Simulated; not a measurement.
I(V) of Pd(100) + 4 layers Ir(100) / 5.0 Å vacuum / Pd(100). The cell holds 30 atoms: 26 Pd and 4 Ir. Its edges and angles: a = 2.751 Å, b = 2.751 Å, c = 73.196 Å, α = 90.0°, β = 90.0°, γ = 90.0°. It derives from Pd and Ir. Regions: left lead, 17 atoms (13 Pd and 4 Ir); right lead, 13 atoms (13 Pd). Vacuum lies along c. The calculation used plane-wave DFT, PBE, PAW files; density and current solved under bias between two reservoirs (Landauer), atoms on ideal sites; PAW set soft_1 (and 1 further level or step), with cutoff 420 eV, 7×7×1 k-mesh, Fermi-Dirac occupations, smearing width 0.1 eV, lead face Pd(100), overlayer Ir(100), overlayer layers 4, gap 5 A, plane to plane, PAW set soft 1 in one of its runs. The conductance at 0 V is 5.1e13 S/m² and the current density at -1 V is -5.51e13 A/m². The current density at -0.5 V is -2.35e13 A/m². The current density at 0.5 V is 3.51e13 A/m². The current density at 1 V is 8.04e13 A/m² and the voltage drop at 1 V is 0.978 V. It took 1 run, 24 min in all on 4 threads of Intel Xeon Platinum 8488C (Sapphire Rapids), shared host (the runs of this entry). The junction passes 8.0e13 A/m² at 1 V and has a conductance of 5.1e13 S/m² at 0 V. With 0.050 G0 per surface cell the junction is in the tunnelling regime. The program's warnings: xc potential rough in thin density. Spin-orbit coupling is left out, which matters for Ir.

[Hosts, paths, dates, database ids (printed as entryN), source tags and the programs' standing remarks are cut or masked in the printed files.]
